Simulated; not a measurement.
# Simulated STM of Ga2SSe, 2 layers, AB

What would an STM show on Ga2SSe, 2 layers, AB at several biases?

Program: an electronic-structure code. Level of theory: plane-wave DFT, PBE-D3(BJ), built-in PAW, in the first sound run; inputs show where later runs differ. Results are calculated unless marked as measured.

## Step 1: The starting structure

The cell holds 8 atoms: 2 Se, 4 Ga and 2 S. Its edges and angles: a = 3.705 Å, b = 3.705 Å, c = 55.009 Å, α = 90.0°, β = 90.0°, γ = 120.0°. Vacuum lies along c.

## Step 2: Relaxing the slab

The starting cell is a guess, so the in-plane lattice and the atoms are relaxed first, with the slab cut off from its images along the normal.

input.yaml

```yaml
crystal:
  lattice:
    - [3.705, 0.0, 0.0]
    - [-1.8525, 3.208624121, 0.0]
    - [0.0, 0.0, 55.009350595]
  atoms:
    - { symbol: Se, position: [0.3333333333, 0.6666666667, 0.3908426434] }
    - { symbol: Ga, position: [0.0, 0.0, 0.4125570936] }
    - { symbol: Ga, position: [0.0, 0.0, 0.4569131889] }
    - { symbol: S, position: [0.3333333333, 0.6666666667, 0.4722774404] }
    - { symbol: Se, position: [0.6666666667, 0.3333333333, 0.5277225596] }
    - { symbol: Ga, position: [0.3333333333, 0.6666666667, 0.5494370098] }
    - { symbol: Ga, position: [0.3333333333, 0.6666666667, 0.5937931051] }
    - { symbol: S, position: [0.6666666667, 0.3333333333, 0.6091573566] }
  periodic: [true, true, false]
kpoints:
  mp_grid: { grid: [9, 9, 1] }
hamiltonian:
  xc: pbe
  dispersion: d3bj
scf:
  occupations: { method: fermi_dirac, width: 0.05 }
  convergence: { dr2_threshold: 1.0e-09 }
relax:
  f_tol: 0.015
  max_steps: 90
  cell: {}
output:
  write_potential: true
  write_density: true
  volumetric_format: npy
```

Command:

```sh
> dft run input.yaml --threads 2 --pin off --max-ram 3072MiB --backend cpu --events-out ev --progress --plain --runs-dir out
```

Numbers of over 12 decimals in the logs are rounded to 6 here.

Output:

```text
Warning: relax.cell: scf.convergence.dr2_threshold = 1e-9 eV is looser than the 1.65148840865e-10 eV advised for a relaxation that steers and ends on the stress (1e-10 eV for each atom of the cell: 8, times the square of relax.cell.stress_2d_tol = 0.05 N/m over 22.0 Å (the atoms' height at the walk's start and 5 Å past either face), 2.272e-2 GPa, over a crystal's default 0.05). What an SCF threshold leaves in a stress goes as its square root, and in the free energy as the threshold itself, and one threshold admits the most on a small cell: [figures from the program's tests cut] Set scf.convergence.dr2_threshold to 1.65148840865e-10 eV or tighter. [rest of the remark cut]
Engine: dft, x86_64-unknown-linux-gnu
Pseudopotentials: kind: paw
Pseudopotential: Se, paw, valence charge 16, recommended cutoff 420 eV (normal), Se.paw
Pseudopotential: Ga, paw, valence charge 13, recommended cutoff 420 eV (normal), Ga.paw
Pseudopotential: S, paw, valence charge 6, recommended cutoff 420 eV (normal), S.paw
Functional definition: PBE
  parameter kappa = 0.804
  parameter beta = 0.066725
  exchange = pbe_x(kappa = kappa, mu = beta*pi^2/3)
  correlation = pbe_c(beta = beta)
Crystal: 8 atoms, lattice volume = 653.949 Å³
Basis set: ecut = 420 eV, 12831 PW (Γ), exchange–correlation on 50×50×750 points (8 copies of the dense FFT grid, shifted against one another)
Bands: 58, of which v1, the nominal top of the filled ones, is band 48 counted from 1 (47 counted from 0)
Symmetry: 6 space group operations
Space group: P3m1 (ITA 156), of the structure as read, at distance tolerance 8.7e-5 Å
k-points: 12 of 81 (time reversal used)
Non-local potential: Se, projectors of the file, l = 0: 2, l = 1: 2, l = 2: 3, l = 3: 1
Non-local potential: Ga, projectors of the file, l = 0: 2, l = 1: 2, l = 2: 3, l = 3: 1
Non-local potential: S, projectors of the file, l = 0: 2, l = 1: 2, l = 2: 2
PAW form: soft (Blöchl's): semilocal exchange-correlation on the pseudo side does not see the compensation charge
PAW one-centre angular grid: Se, 590 points (default); XC on 64 Gauss nodes
PAW one-centre angular grid: Ga, 590 points (default); XC on 64 Gauss nodes
PAW one-centre angular grid: S, 110 points (default); XC on 64 Gauss nodes
Initial density: superposition of atomic densities (neutral atoms: chi_scale 0, normalization atom), corrected by the library's trained network
Initial wavefunctions: pseudopotential atomic-orbital guess
Functional: x = pbe(κ = 0.804, μ = 0.219515), c = pbe(β = 0.066725)
SCF iter   1: F=—  HF=-27880.923596 eV  |F-HF|=—  |Δ(HF+E_count)|=         —  Δρ=1.11e-3  dr2=2.51e-2  ethr=1.77e-3  ⟨swp⟩=11.2  Hψ=3709  notcnv=0  defer=9
preconditioner: auto → Resta (q_TF=auto, 1.982 Å⁻¹)  ε∞=1.8  [insulator: Δε(μ)=1.185 eV  Ē_g=14.412 eV  σ=0.050 eV  W_gap=1.00  n_scr=64 (ndim 8)  ℏωp=12.7 eV  f_vac=0.717  D(μ)=0.00/eV (n_scr^D=0)  ε∞_Penn≈1.8  vacuum switching on, ρ_ref=1.5e-2 e/Å³]
SCF iter   2: F=—  HF=-27880.924504 eV  |F-HF|=—  |Δ(HF+E_count)|=   9.08e-4  Δρ=6.84e-4  dr2=3.87e-2  ethr=2.62e-5  ⟨swp⟩=3.5  Hψ=1570  notcnv=0  defer=48
SCF iter   3: F=—  HF=-27880.920793 eV  |F-HF|=—  |Δ(HF+E_count)|=   3.71e-3  Δρ=3.44e-4  dr2=3.85e-3  ethr=2.62e-5  ⟨swp⟩=2.6  Hψ=819  notcnv=0  defer=48
SCF iter   4: F=—  HF=-27880.920908 eV  |F-HF|=—  |Δ(HF+E_count)|=   1.16e-4  Δρ=1.52e-4  dr2=2.21e-4  ethr=4.01e-6  ⟨swp⟩=2.2  Hψ=918  notcnv=0  defer=42
SCF iter   5: F=—  HF=-27880.921110 eV  |F-HF|=—  |Δ(HF+E_count)|=   2.01e-4  Δρ=6.24e-5  dr2=3.66e-5  ethr=2.31e-7  ⟨swp⟩=3.4  Hψ=1189  notcnv=0  defer=42
SCF iter   6: F=—  HF=-27880.921142 eV  |F-HF|=—  |Δ(HF+E_count)|=   3.28e-5  Δρ=3.76e-5  dr2=5.25e-5  ethr=3.81e-8  ⟨swp⟩=2.6  Hψ=1131  notcnv=0  defer=42
SCF iter   7: F=—  HF=-27880.921142 eV  |F-HF|=—  |Δ(HF+E_count)|=   7.09e-7  Δρ=1.20e-5  dr2=2.78e-6  ethr=3.81e-8  ⟨swp⟩=2.7  Hψ=827  notcnv=0  defer=42
SCF iter   8: F=—  HF=-27880.921121 eV  |F-HF|=—  |Δ(HF+E_count)|=   2.10e-5  Δρ=5.28e-6  dr2=1.76e-7  ethr=2.89e-9  ⟨swp⟩=2.9  Hψ=1375  notcnv=0  defer=42
SCF iter   9: F=—  HF=-27880.921121 eV  |F-HF|=—  |Δ(HF+E_count)|=   1.38e-7  Δρ=1.87e-6  dr2=2.41e-8  ethr=1.83e-10  ⟨swp⟩=2.9  Hψ=1453  notcnv=0  defer=42
SCF iter  10: F=—  HF=-27880.921121 eV  |F-HF|=—  |Δ(HF+E_count)|=   7.93e-8  Δρ=6.04e-7  dr2=6.11e-9  ethr=2.52e-11  ⟨swp⟩=2.6  Hψ=1136  notcnv=0  defer=42
SCF iter  11: F=-27880.921121 eV  HF=-27880.921121 eV  |F-HF|=2.70e-9  |Δ(HF+E_count)|=   7.27e-9  Δρ=2.38e-7  dr2=5.90e-10  ethr=1.04e-12  ⟨swp⟩=8.6  Hψ=5411  notcnv=0
SCF 1 converged in 11 iterations: F = -27880.921121 eV  dr2 = 5.90e-10
  greatest PAW one-centre occupation: 1.000 electrons in one spin orbital (limit 2), on the Se atom at site 4 (counted from 0), in its partial waves of l = 2
relax step   1: F+E_penalty+E_count = -27880.92112090 eV  Δ(F+E_penalty+E_count) = +0.000e0 eV  max|allowed force component| = 1.362e0 eV/Å  Δτ_max = 0.0000 Å  P = +3.475 N/m  Ω = 653.949 Å³  fix = [c, alpha, beta]  reactions: c +0.000 N/m  (11 SCF iters, accepted)
Crystal: 8 atoms, lattice volume = 641.982 Å³
Basis set: ecut = 420 eV, 12519 PW (Γ), exchange–correlation on 50×50×750 points (8 copies of the dense FFT grid, shifted against one another)
Initial density: handed on by an earlier stage of this run
Initial wavefunctions: those handed on with the density
iter 1 solved again at ethr=2.14e-4 eV; its pass at ethr=3.10e-3 eV (dr2=2.06e-1 eV) is discarded
SCF iter   1: F=—  HF=-27881.213562 eV  |F-HF|=—  |Δ(HF+E_count)|=         —  Δρ=3.93e-3  dr2=1.95e-1  ethr=2.14e-4  ⟨swp⟩=3.4  Hψ=3829  notcnv=0
preconditioner: auto → Resta (q_TF=auto, 1.988 Å⁻¹)  ε∞=1.8  [insulator: Δε(μ)=1.570 eV  Ē_g=14.293 eV  σ=0.050 eV  W_gap=1.00  n_scr=52 (ndim 8)  ℏωp=12.8 eV  f_vac=0.711  D(μ)=0.00/eV (n_scr^D=0)  ε∞_Penn≈1.8  vacuum switching on, ρ_ref=1.5e-2 e/Å³]
SCF iter   2: F=—  HF=-27881.208885 eV  |F-HF|=—  |Δ(HF+E_count)|=   4.68e-3  Δρ=2.59e-3  dr2=2.51e-1  ethr=2.03e-4  ⟨swp⟩=5.4  Hψ=1626  notcnv=0  defer=21
SCF iter   3: F=—  HF=-27881.184955 eV  |F-HF|=—  |Δ(HF+E_count)|=   2.39e-2  Δρ=1.67e-3  dr2=3.90e-2  ethr=2.03e-4  ⟨swp⟩=4.9  Hψ=1331  notcnv=0  defer=48
SCF iter   4: F=—  HF=-27881.179985 eV  |F-HF|=—  |Δ(HF+E_count)|=   4.97e-3  Δρ=8.16e-4  dr2=3.73e-3  ethr=4.06e-5  ⟨swp⟩=2.8  Hψ=1105  notcnv=0  defer=45
SCF iter   5: F=—  HF=-27881.179695 eV  |F-HF|=—  |Δ(HF+E_count)|=   2.90e-4  Δρ=1.90e-4  dr2=2.53e-4  ethr=3.88e-6  ⟨swp⟩=2.6  Hψ=989  notcnv=0  defer=45
SCF iter   6: F=—  HF=-27881.179787 eV  |F-HF|=—  |Δ(HF+E_count)|=   9.14e-5  Δρ=1.07e-4  dr2=4.56e-4  ethr=2.64e-7  ⟨swp⟩=2.7  Hψ=1268  notcnv=0  defer=45
[...]
SCF iter   6: F=—  HF=-27881.190460 eV  |F-HF|=—  |Δ(HF+E_count)|=   2.12e-5  Δρ=1.36e-4  dr2=1.41e-4  ethr=6.60e-7  ⟨swp⟩=2.2  Hψ=793  notcnv=0  defer=45
SCF iter   7: F=—  HF=-27881.190473 eV  |F-HF|=—  |Δ(HF+E_count)|=   1.27e-5  Δρ=6.15e-5  dr2=1.80e-5  ethr=1.47e-7  ⟨swp⟩=2.4  Hψ=1021  notcnv=0  defer=45
SCF iter   8: F=—  HF=-27881.190502 eV  |F-HF|=—  |Δ(HF+E_count)|=   2.88e-5  Δρ=1.71e-5  dr2=3.01e-6  ethr=1.87e-8  ⟨swp⟩=2.3  Hψ=1096  notcnv=0  defer=45
SCF iter   9: F=—  HF=-27881.190483 eV  |F-HF|=—  |Δ(HF+E_count)|=   1.86e-5  Δρ=5.49e-6  dr2=2.15e-7  ethr=3.14e-9  ⟨swp⟩=3.1  Hψ=1186  notcnv=0  defer=45
SCF iter  10: F=—  HF=-27881.190483 eV  |F-HF|=—  |Δ(HF+E_count)|=   1.91e-7  Δρ=1.93e-6  dr2=2.63e-8  ethr=2.24e-10  ⟨swp⟩=2.8  Hψ=1248  notcnv=0  defer=45
SCF iter  11: F=—  HF=-27881.190483 eV  |F-HF|=—  |Δ(HF+E_count)|=   2.86e-8  Δρ=7.17e-7  dr2=6.23e-9  ethr=2.74e-11  ⟨swp⟩=2.8  Hψ=1427  notcnv=0  defer=45
SCF iter  12: F=—  HF=-27881.190483 eV  |F-HF|=—  |Δ(HF+E_count)|=   3.29e-9  Δρ=2.74e-7  dr2=1.21e-9  ethr=6.49e-12  ⟨swp⟩=2.7  Hψ=1207  notcnv=0  defer=45
SCF iter  13: F=-27881.190483 eV  HF=-27881.190483 eV  |F-HF|=2.55e-10  |Δ(HF+E_count)|=  4.22e-10  Δρ=1.28e-7  dr2=2.57e-10  ethr=1.04e-12  ⟨swp⟩=9.8  Hψ=4666  notcnv=0
SCF 3 converged in 13 iterations: F = -27881.190483 eV  dr2 = 2.57e-10
relax step   3: F+E_penalty+E_count = -27881.19048347 eV  Δ(F+E_penalty+E_count) = -1.072e-2 eV  max|allowed force component| = 1.328e-1 eV/Å  Δτ_max = 0.1947 Å  P = -0.028 N/m  Ω = 645.886 Å³  energy of the carried Pulay correction = +4.476e-4 eV  fix = [c, alpha, beta]  reactions: c -0.000 N/m  (13 SCF iters, accepted)
[...]
relax step   4: F+E_penalty+E_count = -27881.19545395 eV  Δ(F+E_penalty+E_count) = -4.970e-3 eV  max|allowed force component| = 2.805e-2 eV/Å  Δτ_max = 0.0610 Å  P = +0.085 N/m  Ω = 645.408 Å³  energy of the carried Pulay correction = +4.743e-4 eV  fix = [c, alpha, beta]  reactions: c +0.000 N/m  (11 SCF iters, accepted)
[...]
relax step   5: F+E_penalty+E_count = -27881.19582833 eV  Δ(F+E_penalty+E_count) = -3.744e-4 eV  max|allowed force component| = 6.572e-3 eV/Å  Δτ_max = 0.0279 Å  P = +0.047 N/m  Ω = 645.636 Å³  energy of the carried Pulay correction = +4.615e-4 eV  fix = [c, alpha, beta]  reactions: c +0.000 N/m  (10 SCF iters, accepted)
Initial wavefunctions: pseudopotential atomic-orbital guess (no wavefunctions were taken with the density)
iter 1 solved again at ethr=1.22e-7 eV; its pass at ethr=3.10e-3 eV (dr2=1.17e-4 eV) is discarded
SCF iter   1: F=—  HF=-27881.195429 eV  |F-HF|=—  |Δ(HF+E_count)|=         —  Δρ=7.31e-6  dr2=1.18e-7  ethr=1.22e-7  ⟨swp⟩=5.8  Hψ=6728  notcnv=0
preconditioner: auto → Resta (q_TF=auto, 1.986 Å⁻¹)  ε∞=1.8  [insulator: Δε(μ)=1.703 eV  Ē_g=14.272 eV  σ=0.050 eV  W_gap=1.00  n_scr=64 (ndim 8)  ℏωp=12.7 eV  f_vac=0.709  D(μ)=0.00/eV (n_scr^D=0)  ε∞_Penn≈1.8  vacuum switching on, ρ_ref=1.5e-2 e/Å³]
SCF iter   2: F=—  HF=-27881.195381 eV  |F-HF|=—  |Δ(HF+E_count)|=   4.78e-5  Δρ=5.92e-6  dr2=9.76e-8  ethr=1.23e-10  ⟨swp⟩=3.8  Hψ=2016  notcnv=0
SCF iter   3: F=—  HF=-27881.195381 eV  |F-HF|=—  |Δ(HF+E_count)|=   3.73e-8  Δρ=1.06e-6  dr2=3.73e-8  ethr=1.02e-10  ⟨swp⟩=2.0  Hψ=1152  notcnv=0
SCF iter   4: F=—  HF=-27881.195381 eV  |F-HF|=—  |Δ(HF+E_count)|=   2.24e-9  Δρ=8.55e-7  dr2=6.23e-8  ethr=3.88e-11  ⟨swp⟩=3.2  Hψ=1360  notcnv=0
SCF iter   5: F=—  HF=-27881.195381 eV  |F-HF|=—  |Δ(HF+E_count)|=   6.70e-9  Δρ=2.43e-7  dr2=1.02e-9  ethr=3.88e-11  ⟨swp⟩=1.9  Hψ=788  notcnv=0
SCF iter   6: F=-27881.195381 eV  HF=-27881.195381 eV  |F-HF|=7.53e-10  |Δ(HF+E_count)|=  5.89e-10  Δρ=6.19e-8  dr2=2.51e-11  ethr=1.04e-12  ⟨swp⟩=14.2  Hψ=5168  notcnv=0
SCF 6 converged in 6 iterations: F = -27881.195381 eV  dr2 = 2.51e-11
relax step   6: F+E_penalty+E_count = -27881.19538081 eV  Δ(F+E_penalty+E_count) = +4.475e-4 eV  max|allowed force component| = 6.532e-3 eV/Å  Δτ_max = 0.0000 Å  P = +0.046 N/m  Ω = 645.636 Å³  fix = [c, alpha, beta]  reactions: c +0.000 N/m  stress off target by 4.57e-2 N/m on what of the cell is left free  SCF on the basis re-selected at this cell (its energy is not comparable with the rows above)  (6 SCF iters)
basis re-selected at this cell: Δ(F+E_penalty+E_count) = +4.475e-4 eV, ΔP = -0.001 N/m vs the last step (what re-selecting the basis moved, of the pressure what is left beyond the Pulay correction that the steps carried, after the strain that the cell walked since its last selection, with what the two solves' SCF thresholds leave and, on support functions, any second-order correction that the steps lacked; it is no m [...]
SCF converged after 6 iterations
Free energy (F): -27881.195381 eV
Harris-Foulkes:  -27881.195381 eV  (|F-HF|=7.53e-10)
Internal energy: -27881.195381 eV  (E = F + TS)
E sigma→0 (E₀):  -27881.195381 eV
Fermi energy:    -4.782738 eV
--- Per-component energies (eV) ---
  E_band       = -2257.795376
  E_kinetic    = 911.612061
  E_local      = -638422.688830  (includes V_loc(G=0)·N_el)
  E_nonlocal   = 565.106756
  E_hartree    = 318253.642972
  E_xc         = -677.915291
  E_vxc        = -601.590557  (∫ρ·V_xc dr)
  E_paw        = -12978.926511  (= ΣΔE_a)
  E_vpaw       = -1217.518262  (= ΣTr[D̂ρ^β])
  E_aug_tail   = -0.001577  (compensation charges beyond the density's cutoff)
  E_ewald      = 304469.966105
  E_disp       = -1.991065  (pairwise vdW)
  E_smearing   = -0.000000  (= −TS)
  E_closure    = -0.000000  (closes the sum)
  Σ components = -27881.195381   (vs F -27881.195381, Δ=0.00e0)
--- Forces (eV/Å), atoms counted from 1 ---
  atom   1  Se     0.00000000     0.00000000     0.00062665
  atom   2  Ga     0.00000000    -0.00000000     0.00116418
  atom   3  Ga    -0.00000000    -0.00000000    -0.00287380
  atom   4  S      0.00000000     0.00000000    -0.00214219
  atom   5  Se     0.00000000     0.00000000     0.00653191
  atom   6  Ga    -0.00000000    -0.00000000    -0.00118739
  atom   7  Ga    -0.00000000    -0.00000000    -0.00519419
  atom   8  S      0.00000000     0.00000000     0.00307484
  max |Σ_I F_I| component: 4.81e-9 eV/Å
--- 2D stress c σ (N/m, compression-positive) ---
        0.045651      -0.000000      -0.000000
       -0.000000       0.045651       0.000000
       -0.000000       0.000000       0.000000
  P = ½ c Tr σ = 0.0457 N/m
--- Band table (eV; the first three rows and the last of 12) ---
  k-point 0: bands = [... 44 lower, -6.2493, -6.0723, -6.0723, -5.7093, -3.9679, -3.4608, -2.7517, -2.4740, ... 6 higher]
  k-point 1: bands = [... 44 lower, -6.4576, -6.2784, -6.2668, -5.6708, -3.2983, -2.9427, -2.1857, -1.9446, ... 6 higher]
  k-point 2: bands = [... 44 lower, -6.9080, -6.7246, -6.2718, -5.8783, -3.0393, -2.7855, -2.6939, -2.4724, ... 6 higher]
  k-point 11: bands = [... 44 lower, -7.6762, -7.6068, -7.4067, -7.2845, -3.4753, -3.3227, -2.5268, -2.3288, ... 6 higher]
  the weakly bound empty levels are not read free of the cell's end (no_gap_told)
--- Relaxed structure (5 steps of the walk, 5 accepted, 1 SCFs on fresh bases) ---
  F+E_penalty+E_count = -27881.19538081 eV   max|allowed force component| = 6.532e-3 eV/Å   (the final SCF, on the basis selected at the relaxed cell)
  cell:  # Å, volume = 645.6361 Å³
    - [3.681377, 1.748428517642465e-18, 0]
    - [-1.840689, 3.188166, 0]
    - [0, 0, 55.009350595]
  atoms:
    - { symbol: Se, position: [0.333333, 0.666667, 0.386984] }
    - { symbol: Ga, position: [-2.6769861286222868e-17, -3.238150488543892e-17, 0.409187] }
    - { symbol: Ga, position: [-2.6477148796874278e-17, -3.238150488543893e-17, 0.453663] }
    - { symbol: S, position: [0.333333, 0.666667, 0.472669] }
    - { symbol: Se, position: [0.666667, 0.333333, 0.528925] }
    - { symbol: Ga, position: [0.333333, 0.666667, 0.551078] }
    - { symbol: Ga, position: [0.333333, 0.666667, 0.595563] }
    - { symbol: S, position: [0.666667, 0.333333, 0.614633] }
```

Wall time 84 s (2 threads of Intel Xeon 6975P-C (Granite Rapids), shared host); peak memory 1.1 GiB; 2.7 min of CPU time.

The steps of the relaxation:

```csv
step,energy less that of the first step (eV),largest force component (eV/Å),volume (Å³)
1,0.0000,1.3623,653.95
2,-0.2586,0.2309,641.98
3,-0.2694,0.1328,645.89
4,-0.2743,0.0280,645.41
5,-0.2747,0.0066,645.64
6*,-0.2743,0.0065,645.64
```

Relaxation steps marked * repeat the geometry before them on a plane-wave basis chosen anew for their cell, so energy and pressure can jump there.

Forces are held to the 6 operations that the run works with; a distortion that breaks them can't arise in this run.

```csv
cell as run,before,after,change
a (Å),3.705,3.681,-0.6 %
b (Å),3.705,3.681,-0.6 %
```

The atoms that moved most (Å, along periodic axes as changes of fractional coordinates times the final cell, across vacuum about the mean position):

```csv
atom,dx,dy,dz,length
S8,0.000,0.000,0.301,0.301
Se1,0.000,0.000,-0.212,0.212
Ga2,0.000,0.000,-0.185,0.185
Ga3,0.000,0.000,-0.179,0.179
Ga7,0.000,0.000,0.097,0.097
Ga6,0.000,0.000,0.090,0.090
Se5,0.000,0.000,0.066,0.066
S4,0.000,0.000,0.022,0.022
```

The lattice constant a goes from 3.705 to 3.681 Å.

(Continued in part 2 of 3.)

[Logs are printed without paths, hosts, clocks, repeated set-up lines and the standing remarks that a program may print on its own settings, such as how far it seeks lower states.]

[Hosts, paths, dates, database ids (printed as entryN), source tags and the programs' standing remarks are cut or masked in the printed files.]
